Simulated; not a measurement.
## W(100) film, 5 layers, groove: surface scattering

How does W(100) film, 5 layers, groove scatter electrons that run along the film?

Method: plane-wave DFT, PBE, PAW files; relaxation of the atoms about the surface defect; PAW set soft_1, in the first sound run; inputs show where later runs differ.

## 1. The starting structure

The cell holds 57 atoms: 57 W. Its edges and angles: a = 17.330 Å, b = 3.165 Å, c = 37.978 Å, α = 90.0°, β = 90.0°, γ = 90.0°. It derives from W. Vacuum lies along a. The structure's axis is c.

## 2. Relaxing about the defect

The neighbours of the defect are let go while the lead's layers stay on their sites, since a lead must repeat to 0.01 Å.

input.yaml

```yaml
crystal:
  lattice:
    - [17.3296, 0.0, 0.0]
    - [0.0, 3.1648, 0.0]
    - [0.0, 0.0, 37.9776]
  atoms:
    - { symbol: W, position: [0.2596713138, 0.0, 0.0] }
    - { symbol: W, position: [0.3509832887, 0.5, 0.0416666667] }
    - { symbol: W, position: [0.4422952636, 0.0, 0.0] }
    - { symbol: W, position: [0.5336072385, 0.5, 0.0416666667] }
    - { symbol: W, position: [0.6249192134, 0.0, 0.0] }
    - { symbol: W, position: [0.2596713138, 0.0, 0.0833333333] }
    - { symbol: W, position: [0.3509832887, 0.5, 0.125] }
    - { symbol: W, position: [0.4422952636, 0.0, 0.0833333333] }
    - { symbol: W, position: [0.5336072385, 0.5, 0.125] }
    - { symbol: W, position: [0.6249192134, 0.0, 0.0833333333] }
    - { symbol: W, position: [0.2596713138, 0.0, 0.1666666667] }
    - { symbol: W, position: [0.3509832887, 0.5, 0.2083333333] }
    - { symbol: W, position: [0.4422952636, 0.0, 0.1666666667] }
    - { symbol: W, position: [0.5336072385, 0.5, 0.2083333333] }
    - { symbol: W, position: [0.6249192134, 0.0, 0.1666666667] }
    - { symbol: W, position: [0.2596713138, 0.0, 0.25] }
    - { symbol: W, position: [0.3509832887, 0.5, 0.2916666667] }
    - { symbol: W, position: [0.4422952636, 0.0, 0.25] }
    - { symbol: W, position: [0.5336072385, 0.5, 0.2916666667] }
    - { symbol: W, position: [0.6249192134, 0.0, 0.25] }
    - { symbol: W, position: [0.2596713138, 0.0, 0.3333333333] }
    - { symbol: W, position: [0.3509832887, 0.5, 0.375] }
    - { symbol: W, position: [0.4422952636, 0.0, 0.3333333333] }
    - { symbol: W, position: [0.5336072385, 0.5, 0.375] }
    - { symbol: W, position: [0.6249192134, 0.0, 0.3333333333] }
    - { symbol: W, position: [0.2596713138, 0.0, 0.4166666667] }
    - { symbol: W, position: [0.3509832887, 0.5, 0.4583333333] }
    - { symbol: W, position: [0.4422952636, 0.0, 0.4166666667] }
    - { symbol: W, position: [0.5336072385, 0.5, 0.4583333333] }
    - { symbol: W, position: [0.2596713138, 0.0, 0.5] }
    - { symbol: W, position: [0.3509832887, 0.5, 0.5416666667] }
    - { symbol: W, position: [0.4422952636, 0.0, 0.5] }
    - { symbol: W, position: [0.5336072385, 0.5, 0.5416666667] }
    - { symbol: W, position: [0.2596713138, 0.0, 0.5833333333] }
    - { symbol: W, position: [0.3509832887, 0.5, 0.625] }
    - { symbol: W, position: [0.4422952636, 0.0, 0.5833333333] }
    - { symbol: W, position: [0.5336072385, 0.5, 0.625] }
    - { symbol: W, position: [0.2596713138, 0.0, 0.6666666667] }
    - { symbol: W, position: [0.3509832887, 0.5, 0.7083333333] }
    - { symbol: W, position: [0.4422952636, 0.0, 0.6666666667] }
    - { symbol: W, position: [0.5336072385, 0.5, 0.7083333333] }
    - { symbol: W, position: [0.6249192134, 0.0, 0.6666666667] }
    - { symbol: W, position: [0.2596713138, 0.0, 0.75] }
    - { symbol: W, position: [0.3509832887, 0.5, 0.7916666667] }
    - { symbol: W, position: [0.4422952636, 0.0, 0.75] }
    - { symbol: W, position: [0.5336072385, 0.5, 0.7916666667] }
    - { symbol: W, position: [0.6249192134, 0.0, 0.75] }
    - { symbol: W, position: [0.2596713138, 0.0, 0.8333333333] }
    - { symbol: W, position: [0.3509832887, 0.5, 0.875] }
    - { symbol: W, position: [0.4422952636, 0.0, 0.8333333333] }
    - { symbol: W, position: [0.5336072385, 0.5, 0.875] }
    - { symbol: W, position: [0.6249192134, 0.0, 0.8333333333] }
    - { symbol: W, position: [0.2596713138, 0.0, 0.9166666667] }
    - { symbol: W, position: [0.3509832887, 0.5, 0.9583333333] }
    - { symbol: W, position: [0.4422952636, 0.0, 0.9166666667] }
    - { symbol: W, position: [0.5336072385, 0.5, 0.9583333333] }
    - { symbol: W, position: [0.6249192134, 0.0, 0.9166666667] }
kpoints:
  mp_grid: { grid: [1, 7, 1] }
hamiltonian:
  xc: pbe
  pseudopotentials: { kind: paw, paw: { folder: soft_1 } }
scf:
  occupations: { method: fermi_dirac, width: 0.1 }
relax:
  f_tol: 0.03
  max_steps: 40
  constraints:
    - { sites: [0, 1, 2, 3, 4, 5, 6, 7, 8, 9, 10, 11, 12, 13, 14, 15, 16, 17, 18, 19, 20, 21, 22, 25, 26, 27, 29, 30, 31, 33, 34, 35, 37, 38, 39, 40, 42, 43, 44, 45, 46, 47, 48, 49, 50, 51, 52, 53, 54, 55, 56] }
```

Started as:

```console
> dft run input.yaml --threads 8 --pin off --max-ram 15360MiB --backend cpu --events-out ev --progress --plain --runs-dir out
```

Numbers of over 12 decimals in the logs are rounded to 6 here.

The log of the run:

```text
Engine: dft, x86_64-unknown-linux-gnu
Pseudopotentials: kind: paw
Pseudopotential: W, paw, valence charge 14, recommended cutoff 420 eV (normal), soft_1/W.paw
Functional definition: PBE
  parameter kappa = 0.804
  parameter beta = 0.066725
  exchange = pbe_x(kappa = kappa, mu = beta*pi^2/3)
  correlation = pbe_c(beta = beta)
Crystal: 57 atoms, lattice volume = 2082.871 Å³
Basis set: ecut = 420 eV, 40777 PW (Γ), exchange–correlation on 240×48×512 points (8 copies of the dense FFT grid, shifted against one another)
Bands: 479, of which v1, the nominal top of the filled ones, is band 399 counted from 1 (398 counted from 0)
Symmetry: 4 space group operations
Space group: Pmm2 (ITA 25), of the structure as read, at distance tolerance 1.3e-4 Å
k-points: 4 of 7
Non-local potential: W, projectors of the file, l = 0: 3, l = 1: 2, l = 2: 2, l = 3: 1
PAW form: soft (Blöchl's): semilocal exchange-correlation on the pseudo side does not see the compensation charge
PAW one-centre angular grid: W, 590 points (default); XC on 64 Gauss nodes
Initial density: superposition of atomic densities (neutral atoms: chi_scale 0, normalization atom)
Initial wavefunctions: pseudopotential atomic-orbital guess
Functional: x = pbe(κ = 0.804, μ = 0.219515), c = pbe(β = 0.066725)
SCF iter   1: F=—  HF=-591977.333953 eV  |F-HF|=—  |Δ(HF+E_count)|=         —  Δρ=5.29e-2  dr2=4.17e2  ethr=3.10e-3  ⟨swp⟩=9.2  Hψ=8979  notcnv=0
preconditioner: auto → LDOS  [metal: Δε(μ)=0.018 eV  Ē_g=4.807 eV  σ=0.100 eV  W_gap=0.05  n_scr=434 (ndim 8)  ℏωp=15.0 eV  f_vac=0.440  D(μ)=60.98/eV (n_scr^D=424)  β→1.0]
SCF iter   2: F=—  HF=-591949.437494 eV  |F-HF|=—  |Δ(HF+E_count)|=    2.79e1  Δρ=3.71e-2  dr2=2.51e2  ethr=3.10e-3  ⟨swp⟩=7.8  Hψ=6656  notcnv=0
SCF iter   3: F=—  HF=-591935.596668 eV  |F-HF|=—  |Δ(HF+E_count)|=    1.38e1  Δρ=7.98e-3  dr2=7.70e0  ethr=3.10e-3  ⟨swp⟩=6.2  Hψ=5126  notcnv=0  defer=1
SCF iter   4: F=—  HF=-591934.689525 eV  |F-HF|=—  |Δ(HF+E_count)|=   9.07e-1  Δρ=2.15e-3  dr2=2.21e-1  ethr=9.65e-4  ⟨swp⟩=3.8  Hψ=3176  notcnv=0
SCF iter   5: F=—  HF=-591934.689893 eV  |F-HF|=—  |Δ(HF+E_count)|=   3.68e-4  Δρ=9.95e-4  dr2=5.94e-2  ethr=2.77e-5  ⟨swp⟩=3.0  Hψ=3347  notcnv=0
SCF iter   6: F=—  HF=-591934.688283 eV  |F-HF|=—  |Δ(HF+E_count)|=   1.61e-3  Δρ=3.31e-4  dr2=5.49e-3  ethr=7.44e-6  ⟨swp⟩=2.8  Hψ=2758  notcnv=0
SCF iter   7: F=—  HF=-591934.690669 eV  |F-HF|=—  |Δ(HF+E_count)|=   2.39e-3  Δρ=1.17e-4  dr2=7.35e-4  ethr=6.88e-7  ⟨swp⟩=2.8  Hψ=3393  notcnv=0
SCF iter   8: F=—  HF=-591934.690948 eV  |F-HF|=—  |Δ(HF+E_count)|=   2.80e-4  Δρ=4.92e-5  dr2=1.60e-4  ethr=9.21e-8  ⟨swp⟩=2.8  Hψ=2886  notcnv=0
SCF iter   9: F=-591934.690976 eV  HF=-591934.690978 eV  |F-HF|=2.85e-6  |Δ(HF+E_count)|=   3.00e-5  Δρ=1.61e-5  dr2=1.45e-5  ethr=2.82e-9  ⟨swp⟩=3.5  Hψ=7259  notcnv=0
SCF 1 converged in 9 iterations: F = -591934.690976 eV  dr2 = 1.45e-5
  greatest PAW one-centre occupation: 0.999 electrons in one spin orbital (limit 2), on the W atom at site 40 (counted from 0), in its partial waves of l = 0
relax step   1: F+E_penalty+E_count = -591934.69097557 eV  Δ(F+E_penalty+E_count) = +0.000e0 eV  max|allowed force component| = 2.061e0 eV/Å  Δτ_max = 0.0000 Å  (9 SCF iters, dr2 threshold 2.25e-5 eV, accepted)
Initial density: handed on by an earlier stage of this run
Initial wavefunctions: those handed on with the density
iter 1 solved again at ethr=1.71e-4 eV; its pass at ethr=3.10e-3 eV (dr2=1.37e0 eV) is discarded
SCF iter   1: F=—  HF=-591935.557850 eV  |F-HF|=—  |Δ(HF+E_count)|=         —  Δρ=6.07e-3  dr2=1.76e0  ethr=1.71e-4  ⟨swp⟩=2.0  Hψ=6843  notcnv=0
eigensolver tolerance schedule calibrated: the retry pair's looser diagonalisation under-reported the residual by θ = 0.23 (0.18/decade); ethr = c·dr2/N_el runs at the constant in force after the calibration composes with the one it found (an armed cap, an earlier calibration), c = 3.1e-2
preconditioner: auto → LDOS  [metal: Δε(μ)=0.014 eV  Ē_g=4.174 eV  σ=0.100 eV  W_gap=0.04  n_scr=434 (ndim 8)  ℏωp=15.0 eV  f_vac=0.449  D(μ)=68.71/eV (n_scr^D=514)  β→1.0]
SCF iter   2: F=—  HF=-591935.494249 eV  |F-HF|=—  |Δ(HF+E_count)|=   6.36e-2  Δρ=2.95e-3  dr2=9.48e-1  ethr=6.89e-5  ⟨swp⟩=5.8  Hψ=4962  notcnv=0
SCF iter   3: F=—  HF=-591935.397266 eV  |F-HF|=—  |Δ(HF+E_count)|=   9.70e-2  Δρ=7.93e-4  dr2=3.63e-2  ethr=3.70e-5  ⟨swp⟩=2.5  Hψ=3676  notcnv=0
SCF iter   4: F=—  HF=-591935.394728 eV  |F-HF|=—  |Δ(HF+E_count)|=   2.54e-3  Δρ=2.51e-4  dr2=2.99e-3  ethr=1.42e-6  ⟨swp⟩=3.0  Hψ=4156  notcnv=0
SCF iter   5: F=—  HF=-591935.394974 eV  |F-HF|=—  |Δ(HF+E_count)|=   2.47e-4  Δρ=9.32e-5  dr2=3.85e-4  ethr=1.17e-7  ⟨swp⟩=3.0  Hψ=3750  notcnv=0
SCF iter   6: F=—  HF=-591935.395087 eV  |F-HF|=—  |Δ(HF+E_count)|=   1.13e-4  Δρ=3.92e-5  dr2=6.58e-5  ethr=1.50e-8  ⟨swp⟩=3.0  Hψ=4105  notcnv=0
SCF iter   7: F=-591935.395112 eV  HF=-591935.395113 eV  |F-HF|=1.04e-6  |Δ(HF+E_count)|=   2.54e-5  Δρ=1.29e-5  dr2=7.49e-6  ethr=2.57e-9  ⟨swp⟩=4.2  Hψ=5043  notcnv=0
SCF 2 converged in 7 iterations: F = -591935.395112 eV  dr2 = 7.49e-6
relax step   2: F+E_penalty+E_count = -591935.39511182 eV  Δ(F+E_penalty+E_count) = -7.041e-1 eV  max|allowed force component| = 3.552e-1 eV/Å  Δτ_max = 0.1976 Å  (7 SCF iters, dr2 threshold 1.00e-4 eV, accepted)
SCF iter   1: F=—  HF=-591935.422363 eV  |F-HF|=—  |Δ(HF+E_count)|=         —  Δρ=9.80e-4  dr2=5.98e-2  ethr=4.95e-5  ⟨swp⟩=2.8  Hψ=3301  notcnv=0
preconditioner: auto → LDOS  [metal: Δε(μ)=0.018 eV  Ē_g=4.164 eV  σ=0.100 eV  W_gap=0.04  n_scr=434 (ndim 8)  ℏωp=15.0 eV  f_vac=0.448  D(μ)=69.22/eV (n_scr^D=514)  β→1.0]
SCF iter   2: F=—  HF=-591935.419660 eV  |F-HF|=—  |Δ(HF+E_count)|=   2.70e-3  Δρ=4.27e-4  dr2=1.45e-2  ethr=7.50e-6  ⟨swp⟩=2.5  Hψ=2894  notcnv=0
SCF iter   3: F=—  HF=-591935.418229 eV  |F-HF|=—  |Δ(HF+E_count)|=   1.43e-3  Δρ=1.52e-4  dr2=1.44e-3  ethr=1.82e-6  ⟨swp⟩=2.8  Hψ=3156  notcnv=0
SCF iter   4: F=—  HF=-591935.419833 eV  |F-HF|=—  |Δ(HF+E_count)|=   1.60e-3  Δρ=3.31e-5  dr2=5.66e-5  ethr=1.81e-7  ⟨swp⟩=3.0  Hψ=3483  notcnv=0
SCF iter   5: F=-591935.419838 eV  HF=-591935.419839 eV  |F-HF|=3.45e-7  |Δ(HF+E_count)|=   6.05e-6  Δρ=1.29e-5  dr2=6.87e-6  ethr=9.88e-10  ⟨swp⟩=5.2  Hψ=6571  notcnv=0
SCF 3 converged in 5 iterations: F = -591935.419838 eV  dr2 = 6.87e-6
relax step   3: F+E_penalty+E_count = -591935.41983833 eV  Δ(F+E_penalty+E_count) = -2.473e-2 eV  max|allowed force component| = 1.604e-1 eV/Å  Δτ_max = 0.0240 Å  (5 SCF iters, dr2 threshold 7.89e-6 eV, accepted)
[...]
SCF iter   2: F=-591935.426601 eV  HF=-591935.426601 eV  |F-HF|=5.75e-8  |Δ(HF+E_count)|=   6.77e-5  Δρ=1.28e-6  dr2=9.76e-8  ethr=1.25e-11  ⟨swp⟩=2.5  Hψ=7977  notcnv=0
SCF 6 converged in 2 iterations: F = -591935.426601 eV  dr2 = 9.76e-8
relax step   6: F+E_penalty+E_count = -591935.42660106 eV  Δ(F+E_penalty+E_count) = -1.420e-8 eV  max|allowed force component| = 1.666e-2 eV/Å  Δτ_max = 0.0000 Å  (2 SCF iters, accepted)
SCF converged after 2 iterations
Free energy (F): -591935.426601 eV
Harris-Foulkes:  -591935.426601 eV  (|F-HF|=5.75e-8)
Internal energy: -591933.185619 eV  (E = F + TS)
E sigma→0 (E₀):  -591934.306110 eV
Entropy (-TS):   -2.240983 eV (-39.315 meV/atom)
Fermi energy:    7.437638 eV
--- Per-component energies (eV) ---
  E_band       = -16488.776427
  E_kinetic    = 23916.809403
  E_local      = -487732.244380  (includes V_loc(G=0)·N_el)
  E_nonlocal   = -1419.604397
  E_hartree    = 235533.653140
  E_xc         = -15168.460984
  E_vxc        = -13065.632107  (∫ρ·V_xc dr)
  E_paw        = -488932.747117  (= ΣΔE_a)
  E_vpaw       = -9255.402950  (= ΣTr[D̂ρ^β])
  E_aug_tail   = 0.008484  (compensation charges beyond the density's cutoff)
  E_ewald      = 141869.400232
  E_smearing   = -2.240983  (= −TS)
  E_closure    = 0.000000  (closes the sum)
  Σ components = -591935.426601   (vs F -591935.426601, Δ=0.00e0)
--- Forces (eV/Å), atoms counted from 1 ---
  atom   1  W      1.45412693    -0.00000000    -0.00000000
  atom   2  W     -1.63387762     0.00000000     0.00318704
  atom   3  W      0.00936833    -0.00000000    -0.00000000
  atom   4  W      1.62740397     0.00000000     0.00379281
  atom   5  W     -1.46958698    -0.00000000    -0.00000000
  atom   6  W      1.45231990    -0.00000000    -0.01218155
  atom   7  W     -1.63381998     0.00000000     0.01770152
  atom   8  W      0.00256515    -0.00000000    -0.00919875
  atom   9  W      1.63745633     0.00000000     0.01101034
  atom  10  W     -1.43506471    -0.00000000    -0.03247118
  atom  11  W      1.45737007    -0.00000000    -0.02985213
  atom  12  W     -1.58798720     0.00000000     0.04213959
  atom  13  W      0.00097956    -0.00000000    -0.00254172
  atom  14  W      1.68751215     0.00000000     0.01331942
  atom  15  W     -1.49574375     0.00000000     0.02079371
  atom  16  W      1.40633706    -0.00000000    -0.02148139
  atom  17  W     -1.55156773     0.00000000     0.06837663
  atom  18  W     -0.20969871    -0.00000000    -0.12601766
  atom  19  W      1.01830307    -0.00000000    -0.42287882
  atom  20  W     -1.47828005    -0.00000000    -0.21409188
  atom  21  W      1.40218427     0.00000000     0.00559888
  atom  22  W     -1.64104253    -0.00000000    -0.01736821
  atom  23  W     -0.12978210     0.00000000     0.23715140
  atom  24  W      0.01665675     0.00000000     0.00635168
  atom  25  W     -0.00661469    -0.00000000    -0.00241669
  atom  26  W      1.49249860     0.00000000     0.02774949
  atom  27  W     -2.56366706    -0.00000000    -0.06940730
  atom  28  W      0.80913588    -0.00000000    -0.17725158
  atom  29  W      0.00526645     0.00000000     0.00135758
  atom  30  W      1.55808180    -0.00000000    -0.00000000
  atom  31  W     -2.56366706     0.00000000     0.06940730
  atom  32  W      1.15036199    -0.00000000     0.00000000
  atom  33  W      0.00526645    -0.00000000    -0.00135758
  atom  34  W      1.49249860    -0.00000000    -0.02774949
  atom  35  W     -1.64104253     0.00000000     0.01736821
  atom  36  W      0.80913588     0.00000000     0.17725158
  atom  37  W      0.01665675    -0.00000000    -0.00635168
  atom  38  W      1.40218427    -0.00000000    -0.00559888
  atom  39  W     -1.55156773    -0.00000000    -0.06837663
  atom  40  W     -0.12978210    -0.00000000    -0.23715140
[...]
atom  46  W      1.68751215    -0.00000000    -0.01331942
  atom  47  W     -1.47828005     0.00000000     0.21409188
  atom  48  W      1.45737007     0.00000000     0.02985213
  atom  49  W     -1.63381998    -0.00000000    -0.01770152
  atom  50  W      0.00097956     0.00000000     0.00254172
  atom  51  W      1.63745633    -0.00000000    -0.01101034
  atom  52  W     -1.49574375    -0.00000000    -0.02079371
  atom  53  W      1.45231990     0.00000000     0.01218155
  atom  54  W     -1.63387762    -0.00000000    -0.00318704
  atom  55  W      0.00256515     0.00000000     0.00919875
  atom  56  W      1.62740397    -0.00000000    -0.00379281
  atom  57  W     -1.43506471     0.00000000     0.03247118
  max |Σ_I F_I| component: 3.82e-5 eV/Å
--- Relaxed structure (6 steps of the walk, 6 accepted, 0 SCFs on fresh bases) ---
  F+E_penalty+E_count = -591935.42660106 eV   max|allowed force component| = 1.666e-2 eV/Å
  atoms:
    - { symbol: W, position: [0.2596713138, 0.0, 0.0] }
    - { symbol: W, position: [0.3509832887, 0.500000, 0.041667] }
    - { symbol: W, position: [0.4422952636, 0.0, 0.0] }
    - { symbol: W, position: [0.5336072385, 0.500000, 0.041667] }
    - { symbol: W, position: [0.6249192134, 0.0, 0.0] }
    - { symbol: W, position: [0.2596713138, 0.0, 0.083333] }
    - { symbol: W, position: [0.3509832887, 0.500000, 0.125000] }
    - { symbol: W, position: [0.4422952636, 0.0, 0.083333] }
    - { symbol: W, position: [0.5336072385, 0.500000, 0.125000] }
    - { symbol: W, position: [0.6249192134, 0.0, 0.083333] }
    - { symbol: W, position: [0.2596713138, 0.0, 0.166667] }
    - { symbol: W, position: [0.3509832887, 0.500000, 0.2083333333] }
    - { symbol: W, position: [0.4422952636, 0.0, 0.166667] }
    - { symbol: W, position: [0.5336072385, 0.500000, 0.2083333333] }
    - { symbol: W, position: [0.6249192134, 0.0, 0.166667] }
    - { symbol: W, position: [0.2596713138, 0.0, 0.250000] }
    - { symbol: W, position: [0.3509832887, 0.500000, 0.291667] }
    - { symbol: W, position: [0.4422952636, 0.0, 0.250000] }
    - { symbol: W, position: [0.5336072385, 0.500000, 0.291667] }
    - { symbol: W, position: [0.6249192134, 0.0, 0.250000] }
    - { symbol: W, position: [0.2596713138, 0.0, 0.333333] }
    - { symbol: W, position: [0.3509832887, 0.500000, 0.375] }
    - { symbol: W, position: [0.4422952636, 0.0, 0.333333] }
    - { symbol: W, position: [0.536396, 0.500000, 0.374170] }
    - { symbol: W, position: [0.615257, -2.0986136509648294e-19, 0.333018] }
    - { symbol: W, position: [0.2596713138, 0.0, 0.4166666667] }
    - { symbol: W, position: [0.3509832887, 0.500000, 0.4583333333] }
    - { symbol: W, position: [0.4422952636, 0.0, 0.4166666667] }
    - { symbol: W, position: [0.523722, 0.500000, 0.456966] }
    - { symbol: W, position: [0.2596713138, 0.0, 0.500000] }
    - { symbol: W, position: [0.3509832887, 0.500000, 0.5416666667] }
    - { symbol: W, position: [0.4422952636, 0.0, 0.500000] }
    - { symbol: W, position: [0.523722, 0.500000, 0.543034] }
    - { symbol: W, position: [0.2596713138, 0.0, 0.5833333333] }
    - { symbol: W, position: [0.3509832887, 0.500000, 0.625000] }
    - { symbol: W, position: [0.4422952636, 0.0, 0.5833333333] }
    - { symbol: W, position: [0.536396, 0.500000, 0.625830] }
    - { symbol: W, position: [0.2596713138, 0.0, 0.6666666667] }
    - { symbol: W, position: [0.3509832887, 0.500000, 0.7083333333] }
    - { symbol: W, position: [0.4422952636, 0.0, 0.6666666667] }
[...]
- { symbol: W, position: [0.5336072385, 0.500000, 0.791667] }
    - { symbol: W, position: [0.6249192134, 0.0, 0.75] }
    - { symbol: W, position: [0.2596713138, 0.0, 0.833333] }
    - { symbol: W, position: [0.3509832887, 0.500000, 0.875] }
    - { symbol: W, position: [0.4422952636, 0.0, 0.833333] }
    - { symbol: W, position: [0.5336072385, 0.500000, 0.875] }
    - { symbol: W, position: [0.6249192134, 0.0, 0.833333] }
    - { symbol: W, position: [0.2596713138, 0.0, 0.916667] }
    - { symbol: W, position: [0.3509832887, 0.500000, 0.9583333333] }
    - { symbol: W, position: [0.4422952636, 0.0, 0.916667] }
    - { symbol: W, position: [0.5336072385, 0.500000, 0.9583333333] }
    - { symbol: W, position: [0.6249192134, 0.0, 0.916667] }
```

Wall time 7.2 min (8 threads of Intel Xeon at 2.70GHz, shared host); peak memory 9 GiB.

Step by step:

| step | energy less that of the first step (eV) | largest force component (eV/Å) |
| --- | --- | --- |
| 1 | 0.0000 | 2.0608 |
| 2 | -0.7041 | 0.3552 |
| 3 | -0.7289 | 0.1604 |
| 4 | -0.7343 | 0.0701 |
| 5 | -0.7356 | 0.0168 |
| 6 | -0.7356 | 0.0167 |

The run keeps the 4 symmetry operations that it works with, so distortions that break them were not tested.

The atoms that moved most (Å):

| atom | dx | dy | dz | length |
| --- | --- | --- | --- | --- |
| W29 | -0.171 | 0.000 | -0.052 | 0.179 |
| W33 | -0.171 | 0.000 | 0.052 | 0.179 |
| W25 | -0.167 | 0.000 | -0.012 | 0.168 |
| W42 | -0.167 | 0.000 | 0.012 | 0.168 |
| W24 | 0.048 | 0.000 | -0.032 | 0.058 |
| W37 | 0.048 | 0.000 | 0.032 | 0.058 |

Numbers from this step:

```yaml
free_energy: -591935.4266 eV
energy_at_zero_smearing: -591934.3061 eV
fermi_energy: 7.438 eV
```

The largest force component on a free atom ends at 0.017 eV/Å, under the tolerance of 0.03, after 6 steps.

[end of part 1 of 2]

[Logs are printed without paths, hosts, clocks, repeated set-up lines and the standing remarks that a program may print on its own settings, such as how far it seeks lower states.]

[Hosts, paths, dates, database ids (printed as entryN), source tags and the programs' standing remarks are cut or masked in the printed files.]
